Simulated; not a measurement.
# Branch point and pinned contact barriers of hypothetical tetragonal KCaIF₂ along the (110) normal

## Problem

KCaIF₂ is a hypothetical compound: iodine takes the place of one of the three fluorines in cubic KCaF₃, which leaves a tetragonal cell of five atoms (P4/mmm). The structure was relaxed but not tested for stability, and it serves here as a test of a model.

Where a metal touches an insulator, its electron states leak into the gap as decaying tails. Their reach and their neutral filling level matter for the barrier that carriers meet. Both can be estimated from two ordinary propagating states, one just above the gap and one just below it. The states below have zero wavevector parallel to the (110) plane, and $k$ runs along the plane's normal.

| quantity | symbol | value | unit | origin |
| --- | --- | --- | --- | --- |
| gap between the two band edges, from the levels of the ground-state run; both lie at this parallel wavevector | $E_g$ | 4.715 | eV | computed [1] |
| energy above the conduction edge of a propagating state of the lightest conduction band | $\delta_c$ | 0.1350 | eV | computed [1] |
| its wavevector along the normal, counted from the extremum at the zone centre | $k_c$ | 0.1346 | 1/Å | computed [1] |
| energy below the valence edge of a propagating state of the lightest valence band | $\delta_v$ | 0.2200 | eV | computed [1] |
| its wavevector along the normal, counted from the extremum at the zone centre | $k_v$ | 0.1592 | 1/Å | computed [1] |

[1] Computed: unnamed code, LDA DFT, plane waves, PAW files; complex bands by layer matching along the plane's normal.

Constants: $\hbar^2/2m_0$ = 3.81 eV Å².

(a) Continue a two-band law for the evanescent branch outside the gap, and find the inverse masses at the two edges.

(b) At what energy does the branch reach its largest decay constant, and how fast does the charge of a gap state decay there?

(c) What are the barriers for electrons and holes if the Fermi level is pinned at this energy?

(d) Test the branch against the computed complex bands, and judge whether a real contact would show these barriers.

## From two edges to one loop

Near an isolated band edge the energy is an analytic function of $k^2$. The band therefore goes on into the gap with $k^2\to-\kappa^2$, where $\kappa$ is the decay constant of the amplitude. With $E$ counted from the valence edge, $x=m_0/m_v$ and $y=m_0/m_c$, the two edges require

$$\kappa^2\to\frac{E}{(\hbar^2/2m_0)\,x},\qquad \kappa^2\to\frac{E_g-E}{(\hbar^2/2m_0)\,y}.$$

Adding the reciprocals gives an interpolation that keeps both limits and joins the edges in one loop:

$$\frac{1}{\kappa^2}=\frac{\hbar^2}{2m_0}\left[\frac{x}{E}+\frac{y}{E_g-E}\right].$$

The approximation is that only these two bands shape the loop.

## The masses from the propagating states

Outside the gap $\kappa^2=-k^2$. Putting $E=E_g+\delta_c$ and then $E=-\delta_v$ into the law gives two linear equations:

$$A_c\equiv\frac{1}{(\hbar^2/2m_0)k_c^2}=\frac{y}{\delta_c}-\frac{x}{E_g+\delta_c},\qquad A_v\equiv\frac{1}{(\hbar^2/2m_0)k_v^2}=\frac{x}{\delta_v}-\frac{y}{E_g+\delta_v}.$$

The left sides are

$$A_c=\frac{1}{3.810\ \text{eV Å}^2\times(0.1346\ \text{Å}^{-1})^2}=14.49\ \text{eV}^{-1},$$

$$A_v=\frac{1}{3.810\ \text{eV Å}^2\times(0.1592\ \text{Å}^{-1})^2}=10.36\ \text{eV}^{-1}.$$

With $E_g+\delta_c=4.850$ eV and $E_g+\delta_v=4.935$ eV, the determinant of the pair is

$$D=\frac{1}{0.1350\times0.2200}-\frac{1}{4.850\times4.935}=33.63\ \text{eV}^{-2}.$$

Elimination then gives

$$x=\frac{1}{D}\left[\frac{A_v}{\delta_c}+\frac{A_c}{E_g+\delta_v}\right]=\frac{76.74+2.936}{33.63}=2.369,$$

$$y=\frac{1}{D}\left[\frac{A_c}{\delta_v}+\frac{A_v}{E_g+\delta_c}\right]=\frac{65.86+2.136}{33.63}=2.022.$$

The masses are thus about 0.42 $m_0$ at the valence edge and 0.49 $m_0$ at the conduction edge. The terms that couple the two equations contribute only a few percent, as they should for states this close to their edges.

## The branch point and the decay

The decay constant is largest where the bracket in the law is smallest, so that $x/E^2=y/(E_g-E)^2$. Hence

$$E_B=E_g\frac{\sqrt{x}}{\sqrt{x}+\sqrt{y}}=4.715\ \text{eV}\times\frac{\sqrt{2.369}}{\sqrt{2.369}+\sqrt{2.022}}=2.45\ \text{eV}.$$

Putting this energy back into the law gives

$$\kappa_{max}=\frac{\sqrt{E_g/(\hbar^2/2m_0)}}{\sqrt{x}+\sqrt{y}}=\frac{\sqrt{4.715/3.810}}{\sqrt{2.369}+\sqrt{2.022}}\ \text{Å}^{-1}=0.3757\ \text{Å}^{-1}.$$

Charge goes as the square of the amplitude, so its decay length is

$$\lambda=\frac{1}{2\kappa_{max}}=\frac{1}{2\times0.3757\ \text{Å}^{-1}}=1.33\ \text{Å}.$$

## Barriers in the pinned limit

Gap states below the branch point have valence character and those above it conduction character. In this one-loop picture the metal's tails are neutral when filled up to $E_B$. A Fermi level pinned there leaves electrons the barrier

$$\Phi_{Bn}=E_g-E_B=4.715-2.45=2.26\ \text{eV},$$

and holes the barrier $E_B$ itself, 2.45 eV.

| step | symbol | value | unit |
| --- | --- | --- | --- |
| left side for the conduction state | $A_c$ | 14.49 | 1/eV |
| left side for the valence state | $A_v$ | 10.36 | 1/eV |
| determinant of the pair | $D$ | 33.63 | 1/eV² |
| inverse valence mass | $x$ | 2.369 | – |
| inverse conduction mass | $y$ | 2.022 | – |
| branch point above the valence edge | $E_B$ | 2.45 | eV |
| largest decay constant of the loop | $\kappa_{max}$ | 0.3757 | 1/Å |
| decay length of the charge of gap states at the branch point | $\lambda$ | 1.33 | Å |
| barrier for electrons if the Fermi level is pinned at the branch point | $\Phi_{Bn}$ | 2.26 | eV |

## The loop against the computed branch

The fuller calculation matches solutions layer by layer along the normal, within the same density-functional description (LDA).

The computed evanescent branch about its maximum (computed: unnamed code, LDA DFT, plane waves, PAW files; complex bands by layer matching along the plane's normal):

| E above the valence edge (eV) | κ (1/Å) |
| --- | --- |
| 2.2500 | 0.30806 |
| 2.3800 | 0.30866 |
| 2.5100 | 0.30857 |

Its maximum follows from a parabola through the three points. Let $u$ be the energy from the middle point in units of the spacing, and let $\kappa_-,\kappa_0,\kappa_+$ be the tabulated values in order. Then

$$\kappa=\kappa_0+bu+cu^2,\qquad b=\frac{\kappa_+-\kappa_-}{2},\qquad c=\frac{\kappa_++\kappa_--2\kappa_0}{2}.$$

The vertex lies at $u=-b/2c$ and has the height $\kappa_0-b^2/4c$, which gives 2.43 eV and 0.3087 Å⁻¹.

| quantity | by hand | reference | unit | hand value less reference |
| --- | --- | --- | --- | --- |
| branch point above the valence edge; reference: vertex of the parabola through the three tabulated points | 2.45 | 2.43 (a) | eV | +0.020 |
| largest decay constant; reference: height of that vertex | 0.3757 | 0.3087 (a) | 1/Å | +0.0670 (+22 %) |

(a) Full calculation, as in [1].

The energies agree. The band edges and the propagating states come from separate runs, but the edges found in the two runs coincide to better than 1 meV, so a shift of the energy scale plays no part. The agreement is a weak test, however: the masses are so close that Franz's one-mass law, with its maximum at mid-gap, would do nearly as well.

The decay constant is a real miss, 22 % too high. A small error in the fitted masses cannot explain it. Since $\kappa_{max}$ varies as the inverse square root of a common factor in $x$ and $y$, both would have to be larger by about half. Nor can the LDA gap, which enters both sides. The fault lies mainly in the shape given to the loop between its edges.

One part of that fault can be argued from the layered repetition of the crystal. For a band carried by hopping between neighbouring layers a distance $d$ apart, $k^2$ is replaced by $2(1-\cos kd)/d^2$. In the gap this becomes $2(\cosh\kappa d-1)/d^2$, which exceeds $\kappa^2$, so a given energy is reached at a smaller $\kappa$. With a rough spacing of 3 Å, $\kappa d$ is near one and the reduction is only some 5 %. The larger remainder is conjectured to come from further bands of the same symmetry, whose effect the two-band law cannot supply.

## What a contact would show

Within LDA, the branch point along this normal lies close to mid-gap. The computed decay constant is the better guide to the reach of the tails, and it gives a charge decay length of about 1.6 Å.

The barriers in (c) are a limit, not a forecast for a contact. Pinning needs dense, far-reaching gap states, whereas a wide-gap ionic crystal has few and short ones. Its barriers should therefore still depend strongly on the metal. Moreover, the neutrality level of a whole interface averages over all parallel wavevectors, while this loop represents only one.

The next calculation should be a quasiparticle one with spin-orbit coupling. The quasiparticle correction widens the gap, which raises the decay constant and the sum of the two barriers. Spin-orbit coupling should act the other way if the valence edge is mainly iodine $p$ in character, by lifting that edge a few tenths of an eV. The widening, roughly an eV or more in ionic halides, should prevail. How it divides between the electron and hole barriers depends on the new masses.

Measured cost of this study's runs, whether or not they are used above (LDA, KCaIF2, 5 atoms, cutoff 420 eV), all on 2 threads of Intel Xeon Platinum 8375C at 2.90GHz (Ice Lake), shared host:

| run | k-mesh | wall time |
| --- | --- | --- |
| cell relaxation | 4×4×4 | 21 s |
| SCF and bands | 6×6×6 | 6.7 s |
| SCF and transmission | 8×4×8 | 55 s |
